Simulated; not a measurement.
# The perfect SiC wire along [110], 8 atoms a period, H-terminated, part 2 of 3

What gap, if any, does the SiC wire along [110], 8 atoms a period, H-terminated have, and how does it change under strain?

DFT PBE, plane waves, PAW; relaxation of a wire's period (the session's first sound run).

So far. Step 2 (Relaxation of atoms and period): The cell's length comes to 3.123 Å with spin left out.

**3. Bands of the perfect wire**

This step: DFT PBE, plane waves, PAW; bands of a perfect wire.

At the relaxed period the bands are computed along the axis; those that cross an energy going forward count the channels that a perfect wire would open there.

Input file input.yaml:

```yaml
crystal:
  lattice:
    - [13.77, 0.0, 0.0]
    - [0.0, 12.298, 0.0]
    - [0.0, 0.0, 3.1230109468]
  atoms:
    - { symbol: H, position: [0.245982684, 0.59837844, 0.0] }
    - { symbol: Si, position: [0.310323626, 0.499984861, 0.0] }
    - { symbol: C, position: [0.546336156, 0.622992787, 0.0] }
    - { symbol: H, position: [0.591233209, 0.697506937, 0.0] }
    - { symbol: Si, position: [0.629383934, 0.499984861, 0.0] }
    - { symbol: C, position: [0.388046881, 0.499984861, 0.5] }
    - { symbol: H, position: [0.406363091, 0.275077813, 0.5] }
    - { symbol: H, position: [0.406363091, 0.724891909, 0.5] }
    - { symbol: Si, position: [0.468966529, 0.375073096, 0.5] }
    - { symbol: Si, position: [0.468966529, 0.624896626, 0.5] }
    - { symbol: C, position: [0.705961814, 0.499984861, 0.5] }
    - { symbol: H, position: [0.753707842, 0.428010287, 0.5] }
    - { symbol: H, position: [0.753707842, 0.571959435, 0.5] }
    - { symbol: H, position: [0.245982684, 0.401591282, 0.0] }
    - { symbol: C, position: [0.546336156, 0.376976935, 0.0] }
    - { symbol: H, position: [0.591233209, 0.302462785, 0.0] }
kpoints:
  mp_grid: { grid: [1, 1, 26] }
  band_path: { path: ["Γ", Z], npoints: 90 }
scf:
  occupations: { method: fermi_dirac, width: 0.05 }
hamiltonian:
  xc: pbe
output:
  dos: { e_range: [-5, 4] }
  write_potential: true
  write_density: true
  volumetric_format: npy
```

The run is started by

```
$ dft run input.yaml --threads 4 --pin off --max-ram 16384MiB --backend cpu --events-out ev --progress --plain --runs-dir out
```

Numbers of over 12 decimals in the logs are rounded to 6 here.

What it wrote:

```text
[...]
Crystal: 16 atoms, lattice volume = 528.861 Å³
Basis set: ecut = 420 eV, 10337 PW (Γ)
Bands: 36, of which v1, the nominal top of the filled ones, is band 20 counted from 1 (19 counted from 0)
Symmetry: 4 space group operations
[...]
k-points: 14 of 26
[...]
SCF iter   1: F=—  HF=-3676.089947 eV  |F-HF|=—  |Δ(HF+E_count)|=         —  Δρ=2.98e-3  dr2=9.11e-2  ethr=1.77e-3  ⟨swp⟩=9.7  Hψ=3308  notcnv=0  defer=18
[...]
SCF iter   7: F=-3676.079426 eV  HF=-3676.079426 eV  |F-HF|=8.38e-8  |Δ(HF+E_count)|=   4.25e-7  Δρ=3.57e-6  dr2=5.92e-8  ethr=2.50e-10  ⟨swp⟩=16.4  Hψ=3265  notcnv=0
SCF 1 converged in 7 iterations: F = -3676.079426 eV  dr2 = 5.92e-8
[...]
NSCF: frozen V_eff on 91 k-points
WARN: The output density's exchange-correlation potential varies sharply where the density is thin. Do not read a vacuum level from v_tot or v_xc, or from such a field of the output density. On a cell that repeats whose density bears no net charge and no dipole along the vacuum's axis use v_es (v_loc + v_h of the components); under efield.dipole_correction with no amplitude use v_es + v_field, which holds any externa [...]
SCF converged after 7 iterations
Free energy (F): -3676.079426 eV
[...]
Internal energy: -3676.079426 eV  (E = F + TS)
E sigma→0 (E₀):  -3676.079426 eV
Fermi energy:    -1.154214 eV
[...]
--- Band table (eV; the first three rows and the last of 14) ---
  k-point 0: bands = [... 16 lower, -3.8610, -3.8481, -3.6204, -2.9650, 0.6560, 1.4516, 1.8071, 2.0842, ... 12 higher]
  k-point 1: bands = [... 16 lower, -4.0115, -3.7828, -3.7039, -3.0439, 0.7371, 1.4785, 1.8538, 2.1064, ... 12 higher]
  k-point 2: bands = [... 16 lower, -4.1572, -3.9093, -3.7795, -3.2527, 0.9406, 1.5548, 1.9831, 2.1704, ... 12 higher]
  k-point 13: bands = [... 16 lower, -4.9572, -4.9448, -4.8988, -4.4507, 1.1753, 1.2420, 2.4617, 2.7886, ... 12 higher]
```

It took 38 s on 4 threads of Arm Neoverse V1, shared host; peak memory 1.3 GiB; 2.5 min of CPU time.

Reading the cycles: dr2 is the Hartree energy of the density residual (eV), the measure of convergence; HF is the Harris–Foulkes estimate of the energy, which meets the free energy F at convergence.

Numbers from this step:

```
band gap : 3.621 eV
```

Electronic bands along the path, in eV, zero at the Fermi level:

| point | band 17 | band 18 | band 19 | band 20 | band 21 | band 22 | band 23 | band 24 |
| --- | --- | --- | --- | --- | --- | --- | --- | --- |
| Γ | -2.71 | -2.69 | -2.47 | -1.81 | 1.81 | 2.61 | 2.96 | 3.24 |
| halfway | -3.33 | -3.18 | -2.95 | -2.88 | 2.98 | 3.33 | 3.37 | 3.71 |
| Z | -3.80 | -3.79 | -3.74 | -3.30 | 2.33 | 2.40 | 3.62 | 3.94 |

The gap is 3.62 eV, with spin left out.

The path shows a direct gap of 3.62 eV (valence top at Γ, conduction bottom at Γ).

**4. Strain along the wire, period over the relaxed period 0.96, k-mesh 1×1×21**

This step: DFT PBE, plane waves, PAW; relaxation at a fixed period.

The period is set to 0.96 times the relaxed one and the atoms relax within it: strain changes bond lengths and angles, which shifts the bands against each other. Against the first PBE run of this kind, the mesh along the wire has 21 points against 26.

The cell differs from the one that the last finished run ended in (c 3.123 → 2.998 Å).

Changes to input.yaml since step 3:

```diff
@@ -4,3 +4,3 @@
     - [0.0, 12.298, 0.0]
-    - [0.0, 0.0, 3.1230109468]
+    - [0.0, 0.0, 2.9980905089]
   atoms:
@@ -23,3 +23,3 @@
 kpoints:
-  mp_grid: { grid: [1, 1, 26] }
+  mp_grid: { grid: [1, 1, 21] }
   band_path: { path: ["Γ", Z], npoints: 90 }
@@ -29,6 +29,6 @@
   xc: pbe
+relax:
+  max_steps: 40
+  f_tol: 0.02
 output:
-  dos: { e_range: [-5, 4] }
-  write_potential: true
-  write_density: true
-  volumetric_format: npy
+  stress: true
```

What it wrote:

```text
Warning: output.stress: scf.convergence.dr2_threshold = 1e-7 eV (the SCF's general default) is looser than the 1.6e-9 eV advised for a printed stress (1e-10 eV for each atom of the cell: 16). What an SCF threshold leaves in a stress goes as its square root, and in the free energy as the threshold itself, and one threshold admits the most on a small cell: [figures from the program's tests cut] Every solve of this run  [...]
[...]
Crystal: 16 atoms, lattice volume = 507.707 Å³
Basis set: ecut = 420 eV, 9869 PW (Γ), exchange–correlation on 192×180×48 points (8 copies of the dense FFT grid, shifted against one another)
Bands: 36, of which v1, the nominal top of the filled ones, is band 20 counted from 1 (19 counted from 0)
Symmetry: 4 space group operations
[...]
k-points: 11 of 21
[...]
SCF iter   1: F=—  HF=-3675.826347 eV  |F-HF|=—  |Δ(HF+E_count)|=         —  Δρ=2.93e-3  dr2=8.23e-2  ethr=1.77e-3  ⟨swp⟩=9.3  Hψ=2605  notcnv=0  defer=16
[...]
SCF iter   6: F=-3675.817911 eV  HF=-3675.817911 eV  |F-HF|=1.30e-7  |Δ(HF+E_count)|=   6.84e-6  Δρ=9.53e-6  dr2=5.19e-7  ethr=2.50e-8  ⟨swp⟩=5.0  Hψ=1214  notcnv=0
SCF 1 converged in 6 iterations: F = -3675.817911 eV  dr2 = 5.19e-7
[...]
relax step   1: F+E_penalty+E_count = -3675.81791104 eV  Δ(F+E_penalty+E_count) = +0.000e0 eV  max|allowed force component| = 6.649e-1 eV/Å  Δτ_max = 0.0000 Å  (6 SCF iters, dr2 threshold 1.00e-5 eV, accepted)
[...]
SCF iter   5: F=-3675.852096 eV  HF=-3675.852096 eV  |F-HF|=5.84e-8  |Δ(HF+E_count)|=   1.66e-6  Δρ=2.11e-5  dr2=1.88e-6  ethr=6.91e-8  ⟨swp⟩=5.0  Hψ=1190  notcnv=0
SCF 2 converged in 5 iterations: F = -3675.852096 eV  dr2 = 1.88e-6
[...]
relax step   2: F+E_penalty+E_count = -3675.85209607 eV  Δ(F+E_penalty+E_count) = -3.419e-2 eV  max|allowed force component| = 3.421e-1 eV/Å  Δτ_max = 0.0341 Å  (5 SCF iters, dr2 threshold 2.76e-5 eV, accepted)
SCF iter   1: F=—  HF=-3675.862647 eV  |F-HF|=—  |Δ(HF+E_count)|=         —  Δρ=1.15e-3  dr2=8.54e-3  ethr=1.12e-4  ⟨swp⟩=3.0  Hψ=914  notcnv=0  defer=116
[...]
SCF iter   5: F=-3675.860135 eV  HF=-3675.860135 eV  |F-HF|=2.83e-8  |Δ(HF+E_count)|=   9.64e-7  Δρ=9.55e-6  dr2=4.58e-7  ethr=1.83e-8  ⟨swp⟩=5.0  Hψ=1240  notcnv=0
SCF 3 converged in 5 iterations: F = -3675.860135 eV  dr2 = 4.58e-7
[...]
relax step   3: F+E_penalty+E_count = -3675.86013495 eV  Δ(F+E_penalty+E_count) = -8.039e-3 eV  max|allowed force component| = 1.937e-2 eV/Å  Δτ_max = 0.0130 Å  (5 SCF iters, dr2 threshold 7.32e-6 eV, accepted)
[...]
SCF iter   2: F=-3675.860135 eV  HF=-3675.860135 eV  |F-HF|=3.03e-8  |Δ(HF+E_count)|=   3.63e-6  Δρ=4.59e-6  dr2=8.95e-8  ethr=2.50e-10  ⟨swp⟩=3.5  Hψ=1339  notcnv=0
SCF 4 converged in 2 iterations: F = -3675.860135 eV  dr2 = 8.95e-8
relax step   4: F+E_penalty+E_count = -3675.86013506 eV  Δ(F+E_penalty+E_count) = -1.024e-7 eV  max|allowed force component| = 1.926e-2 eV/Å  Δτ_max = 0.0000 Å  (2 SCF iters, accepted)
[...]
the band table was solved once a step of the walk had ended and its energy, with any forces and stress, was formed, with the checks that follow a solve (3456 applications of the Hamiltonian). They found nothing against the state; the energy, forces and stress were not computed again (output.eigenvalues in the input reference)
[...]
SCF converged after 2 iterations
Free energy (F): -3675.860135 eV
[...]
Internal energy: -3675.860135 eV  (E = F + TS)
E sigma→0 (E₀):  -3675.860135 eV
Fermi energy:    -0.757043 eV
[...]
--- Forces (eV/Å), atoms counted from 1 ---
  atom   1  H      0.00584930    -0.00813948     0.00000000
  atom   2  Si    -0.01768343     0.00000000     0.00000000
  atom   3  C      0.00721748    -0.00555713     0.00000000
  atom   4  H     -0.01066782    -0.01112900     0.00000000
  atom   5  Si     0.01303725     0.00000000     0.00000000
  atom   6  C      0.01308012     0.00000000     0.00000000
  atom   7  H     -0.00193614     0.00667026     0.00000000
  atom   8  H     -0.00193614    -0.00667026     0.00000000
  atom   9  Si     0.00050330     0.00767294     0.00000000
  atom  10  Si     0.00050330    -0.00767294     0.00000000
  atom  11  C      0.01925614     0.00000000     0.00000000
  atom  12  H     -0.01484177     0.00257343     0.00000000
  atom  13  H     -0.01484177    -0.00257343     0.00000000
  atom  14  H      0.00584930     0.00813948     0.00000000
  atom  15  C      0.00721748     0.00555713     0.00000000
  atom  16  H     -0.01066782     0.01112900     0.00000000
  max |Σ_I F_I| component: 6.12e-5 eV/Å
--- Stress (GPa, compression-positive) ---
       -0.024966       0.000000       0.000000
        0.000000      -0.042404       0.000000
        0.000000       0.000000       3.422278
  P = ⅓ Tr σ = 1.1183 GPa (11.183 kbar)
--- Band table (eV; the first three rows and the last of 11) ---
  k-point 0: bands = [... 16 lower, -3.9602, -3.2644, -3.0576, -2.4380, 0.9340, 1.6001, 2.0514, 2.1443, ... 12 higher]
  k-point 1: bands = [... 16 lower, -3.9901, -3.3909, -3.2111, -2.5804, 1.0224, 1.6404, 2.1160, 2.1789, ... 12 higher]
  k-point 2: bands = [... 16 lower, -4.1359, -3.6543, -3.6051, -2.9524, 1.2254, 1.7495, 2.2817, 2.2863, ... 12 higher]
  k-point 10: bands = [... 16 lower, -4.9923, -4.9359, -4.8555, -4.2753, 1.2026, 1.2142, 2.4460, 2.6906, ... 12 higher]
--- Relaxed structure (4 steps of the walk, 4 accepted, 0 SCFs on fresh bases) ---
  F+E_penalty+E_count = -3675.86013506 eV   max|allowed force component| = 1.926e-2 eV/Å
  atoms:
    - { symbol: H, position: [0.242821, 0.598338, 0.0] }
    - { symbol: Si, position: [0.307333, 0.499984861, 0.0] }
    - { symbol: C, position: [0.547758, 0.622901, 0.0] }
    - { symbol: H, position: [0.592194, 0.697685, 0.0] }
    - { symbol: Si, position: [0.630340, 0.499984861, 0.0] }
    - { symbol: C, position: [0.387484, 0.499984861, 0.5] }
    - { symbol: H, position: [0.404851, 0.275392, 0.5] }
    - { symbol: H, position: [0.404851, 0.724578, 0.5] }
    - { symbol: Si, position: [0.467939, 0.375074, 0.5] }
    - { symbol: Si, position: [0.467939, 0.624896, 0.5] }
    - { symbol: C, position: [0.709354, 0.499984861, 0.5] }
    - { symbol: H, position: [0.756629, 0.427753, 0.5] }
    - { symbol: H, position: [0.756629, 0.572217, 0.5] }
    - { symbol: H, position: [0.242821, 0.401631, 0.0] }
    - { symbol: C, position: [0.547758, 0.377068, 0.0] }
    - { symbol: H, position: [0.592194, 0.302285, 0.0] }
```

Wall time 43 s (4 threads); peak memory 1.3 GiB; 2.8 min of CPU time.

Relaxation path:

| step | energy less that of the first step (eV) | largest force component (eV/Å) |
| --- | --- | --- |
| 1 | 0.0000 | 0.6649 |
| 2 | -0.0342 | 0.3421 |
| 3 | -0.0422 | 0.0194 |
| 4 | -0.0422 | 0.0193 |

Forces are held to the 4 operations that the run works with; a distortion that breaks them can't arise in this run.

The atoms that moved most (Å):

| atom | dx | dy | dz | length |
| --- | --- | --- | --- | --- |
| C11 | 0.047 | 0.000 | 0.000 | 0.047 |
| H1 | -0.044 | 0.000 | 0.000 | 0.044 |
| H14 | -0.044 | 0.000 | 0.000 | 0.044 |
| Si2 | -0.041 | 0.000 | 0.000 | 0.041 |
| H12 | 0.040 | -0.003 | 0.000 | 0.040 |
| H13 | 0.040 | 0.003 | 0.000 | 0.040 |
| H7 | -0.021 | 0.004 | 0.000 | 0.021 |
| H8 | -0.021 | -0.004 | 0.000 | 0.021 |

The relaxed structure:

```xyz
16
Lattice="13.7700 0.0000 0.0000 0.0000 12.2980 0.0000 0.0000 0.0000 2.9981" Properties=species:S:1:pos:R:3
H     3.3436    7.3584    0.0000
Si    4.2320    6.1488    0.0000
C     7.5426    7.6604    0.0000
H     8.1545    8.5801    0.0000
Si    8.6798    6.1488    0.0000
C     5.3357    6.1488    1.4990
H     5.5748    3.3868    1.4990
H     5.5748    8.9109    1.4990
Si    6.4435    4.6127    1.4990
Si    6.4435    7.6850    1.4990
C     9.7678    6.1488    1.4990
H    10.4188    5.2605    1.4990
H    10.4188    7.0371    1.4990
H     3.3436    4.9393    0.0000
C     7.5426    4.6372    0.0000
H     8.1545    3.7175    0.0000
```

Numbers from this step:

```yaml
band_gap: 3.372 eV
```

Electronic bands along the path, in eV, zero at the Fermi level:

| point | band 17 | band 18 | band 19 | band 20 | band 21 | band 22 | band 23 | band 24 |
| --- | --- | --- | --- | --- | --- | --- | --- | --- |
| Γ | -3.20 | -2.51 | -2.30 | -1.68 | 1.69 | 2.36 | 2.81 | 2.90 |
| halfway | -3.64 | -3.55 | -3.27 | -3.27 | 2.73 | 3.08 | 3.08 | 3.51 |
| Z | -4.24 | -4.19 | -4.08 | -3.53 | 1.95 | 1.96 | 3.21 | 3.43 |

The gap is 3.37 eV, against 3.62 eV under PBE at the relaxed period.

**5. Strain along the wire, period over the relaxed period 0.98, k-mesh 1×1×20**

The period is set to 0.98 times the relaxed one and the atoms relax within it: strain changes bond lengths and angles, which shifts the bands against each other. Against the first PBE run of this kind, the mesh along the wire has 20 points against 26.

The cell differs from the one that the last finished run ended in (c 2.998 → 3.061 Å).

Changes to input.yaml since step 4:

```diff
@@ -4,3 +4,3 @@
     - [0.0, 12.298, 0.0]
-    - [0.0, 0.0, 2.9980905089]
+    - [0.0, 0.0, 3.0605507278]
   atoms:
@@ -23,3 +23,3 @@
 kpoints:
-  mp_grid: { grid: [1, 1, 21] }
+  mp_grid: { grid: [1, 1, 20] }
   band_path: { path: ["Γ", Z], npoints: 90 }
```

What it wrote:

```text
[...]
Crystal: 16 atoms, lattice volume = 518.284 Å³
Basis set: ecut = 420 eV, 10113 PW (Γ), exchange–correlation on 192×180×48 points (8 copies of the dense FFT grid, shifted against one another)
Bands: 36, of which v1, the nominal top of the filled ones, is band 20 counted from 1 (19 counted from 0)
Symmetry: 4 space group operations
[...]
- { symbol: Si, position: [0.468457, 0.375076, 0.5] }
    - { symbol: Si, position: [0.468457, 0.624894, 0.5] }
    - { symbol: C, position: [0.707665, 0.499984861, 0.5] }
    - { symbol: H, position: [0.755192, 0.427888, 0.5] }
    - { symbol: H, position: [0.755192, 0.572082, 0.5] }
    - { symbol: H, position: [0.244385, 0.401615, 0.0] }
    - { symbol: C, position: [0.547032, 0.377030, 0.0] }
    - { symbol: H, position: [0.591700, 0.302374, 0.0] }
[key lines of the parts left out:]
SCF converged after 2 iterations
Free energy (F): -3676.025921 eV
Fermi energy:    -0.953430 eV
P = ⅓ Tr σ = 0.5313 GPa (5.313 kbar)
```

The job ended after 42 s (4 threads; peak memory 1.3 GiB).

The steps of the relaxation:

| step | energy less that of the first step (eV) | largest force component (eV/Å) |
| --- | --- | --- |
| 1 | 0.0000 | 0.3048 |
| 2 | -0.0080 | 0.1531 |
| 3 | -0.0096 | 0.0098 |
| 4 | -0.0096 | 0.0098 |

The run keeps the 4 symmetry operations that it works with, so distortions that break them were not tested.

The atoms that moved most (Å):

| atom | dx | dy | dz | length |
| --- | --- | --- | --- | --- |
| C11 | 0.023 | 0.000 | 0.000 | 0.023 |
| H1 | -0.022 | 0.000 | 0.000 | 0.022 |
| H14 | -0.022 | 0.000 | 0.000 | 0.022 |
| Si2 | -0.021 | 0.000 | 0.000 | 0.021 |
| H13 | 0.020 | 0.002 | 0.000 | 0.020 |
| H12 | 0.020 | -0.002 | 0.000 | 0.020 |
| H7 | -0.010 | 0.002 | 0.000 | 0.010 |
| H8 | -0.010 | -0.002 | 0.000 | 0.010 |

Final coordinates:

```cif
data_structure
_symmetry_space_group_name_H-M 'P 1'
_symmetry_Int_Tables_number 1
_cell_length_a 13.7700
_cell_length_b 12.2980
_cell_length_c 3.0606
_cell_angle_alpha 90.000
_cell_angle_beta 90.000
_cell_angle_gamma 90.000
_cell_volume 518.28
loop_
_atom_site_label
_atom_site_type_symbol
_atom_site_fract_x
_atom_site_fract_y
_atom_site_fract_z
_atom_site_occupancy
H1 H 0.24439 0.59835 0.00000 1
Si2 Si 0.30882 0.49998 0.00000 1
C3 C 0.54703 0.62294 0.00000 1
H4 H 0.59170 0.69760 0.00000 1
Si5 Si 0.62989 0.49998 0.00000 1
C6 C 0.38773 0.49998 0.50000 1
H7 H 0.40563 0.27522 0.50000 1
H8 H 0.40563 0.72475 0.50000 1
Si9 Si 0.46846 0.37508 0.50000 1
Si10 Si 0.46846 0.62489 0.50000 1
C11 C 0.70766 0.49998 0.50000 1
H12 H 0.75519 0.42789 0.50000 1
H13 H 0.75519 0.57208 0.50000 1
H14 H 0.24439 0.40162 0.00000 1
C15 C 0.54703 0.37703 0.00000 1
H16 H 0.59170 0.30237 0.00000 1
```

The electronic bands at the labelled points (eV, zero at the Fermi level):

| point | band 17 | band 18 | band 19 | band 20 | band 21 | band 22 | band 23 | band 24 |
| --- | --- | --- | --- | --- | --- | --- | --- | --- |
| Γ | -2.96 | -2.62 | -2.40 | -1.77 | 1.77 | 2.48 | 2.89 | 3.07 |
| halfway | -3.49 | -3.37 | -3.11 | -3.09 | 2.85 | 3.20 | 3.22 | 3.61 |
| Z | -4.02 | -3.98 | -3.95 | -3.42 | 2.14 | 2.18 | 3.41 | 3.69 |

The gap is 3.54 eV, against 3.62 eV under PBE at the relaxed period.

**6. Strain along the wire, period over the relaxed period 1.02, k-mesh 1×1×19**

The period is set to 1.02 times the relaxed one and the atoms relax within it: strain changes bond lengths and angles, which shifts the bands against each other. Against the first PBE run of this kind, the mesh along the wire has 19 points against 26.

The cell differs from the one that the last finished run ended in (c 3.061 → 3.185 Å).

Changes to input.yaml since step 5:

```diff
@@ -4,3 +4,3 @@
     - [0.0, 12.298, 0.0]
-    - [0.0, 0.0, 3.0605507278]
+    - [0.0, 0.0, 3.1854711657]
   atoms:
@@ -23,3 +23,3 @@
 kpoints:
-  mp_grid: { grid: [1, 1, 20] }
+  mp_grid: { grid: [1, 1, 19] }
   band_path: { path: ["Γ", Z], npoints: 90 }
```

What it wrote:

```text
[...]
Crystal: 16 atoms, lattice volume = 539.439 Å³
Basis set: ecut = 420 eV, 10593 PW (Γ), exchange–correlation on 192×180×48 points (8 copies of the dense FFT grid, shifted against one another)
Bands: 36, of which v1, the nominal top of the filled ones, is band 20 counted from 1 (19 counted from 0)
Symmetry: 4 space group operations
[...]
- { symbol: Si, position: [0.469432, 0.375098, 0.500000] }
    - { symbol: Si, position: [0.469432, 0.624872, 0.500000] }
    - { symbol: C, position: [0.704267, 0.499984861, 0.500000] }
    - { symbol: H, position: [0.752199, 0.428113, 0.500000] }
    - { symbol: H, position: [0.752199, 0.571857, 0.500000] }
    - { symbol: H, position: [0.247647, 0.401528, 0.0] }
    - { symbol: C, position: [0.545645, 0.376958, 0.0] }
    - { symbol: H, position: [0.590725, 0.302554, 0.0] }
[key lines of the parts left out:]
SCF converged after 2 iterations
Free energy (F): -3676.031563 eV
Fermi energy:    -1.361214 eV
P = ⅓ Tr σ = -0.4674 GPa (-4.674 kbar)
```

It took 45 s on 4 threads; peak memory 1.4 GiB.

The steps of the relaxation:

| step | energy less that of the first step (eV) | largest force component (eV/Å) |
| --- | --- | --- |
| 1 | 0.0000 | 0.2513 |
| 2 | -0.0069 | 0.1135 |
| 3 | -0.0078 | 0.0103 |
| 4 | -0.0078 | 0.0103 |

The run keeps the 4 symmetry operations that it works with, so distortions that break them were not tested.

The atoms that moved most (Å):

| atom | dx | dy | dz | length |
| --- | --- | --- | --- | --- |
| C11 | -0.023 | 0.000 | 0.000 | 0.023 |
| H1 | 0.023 | 0.001 | 0.000 | 0.023 |
| H14 | 0.023 | -0.001 | 0.000 | 0.023 |
| Si2 | 0.021 | 0.000 | 0.000 | 0.021 |
| H12 | -0.021 | 0.001 | 0.000 | 0.021 |
| H13 | -0.021 | -0.001 | 0.000 | 0.021 |
| H8 | 0.011 | 0.002 | 0.000 | 0.011 |
| H7 | 0.011 | -0.002 | 0.000 | 0.011 |

The relaxed structure:

```cif
data_structure
_symmetry_space_group_name_H-M 'P 1'
_symmetry_Int_Tables_number 1
_cell_length_a 13.7700
_cell_length_b 12.2980
_cell_length_c 3.1855
_cell_angle_alpha 90.000
_cell_angle_beta 90.000
_cell_angle_gamma 90.000
_cell_volume 539.44
loop_
_atom_site_label
_atom_site_type_symbol
_atom_site_fract_x
_atom_site_fract_y
_atom_site_fract_z
_atom_site_occupancy
H1 H 0.24765 0.59844 0.00000 1
Si2 Si 0.31184 0.49998 0.00000 1
C3 C 0.54564 0.62301 0.00000 1
H4 H 0.59073 0.69742 0.00000 1
Si5 Si 0.62881 0.49998 0.00000 1
C6 C 0.38841 0.49998 0.50000 1
H7 H 0.40714 0.27490 0.50000 1
H8 H 0.40714 0.72507 0.50000 1
Si9 Si 0.46943 0.37510 0.50000 1
Si10 Si 0.46943 0.62487 0.50000 1
C11 C 0.70427 0.49998 0.50000 1
H12 H 0.75220 0.42811 0.50000 1
H13 H 0.75220 0.57186 0.50000 1
H14 H 0.24765 0.40153 0.00000 1
C15 C 0.54564 0.37696 0.00000 1
H16 H 0.59073 0.30255 0.00000 1
```

The gap is 3.62 eV, against 3.62 eV under PBE at the relaxed period.

[end of part 2 of 3]

[Logs are printed without paths, hosts, clocks, repeated set-up lines and the standing remarks that a program may print on its own settings, such as how far it seeks lower states.]

[Hosts, paths, dates, database ids (printed as entryN), source tags and the programs' standing remarks are cut or masked in the printed files.]
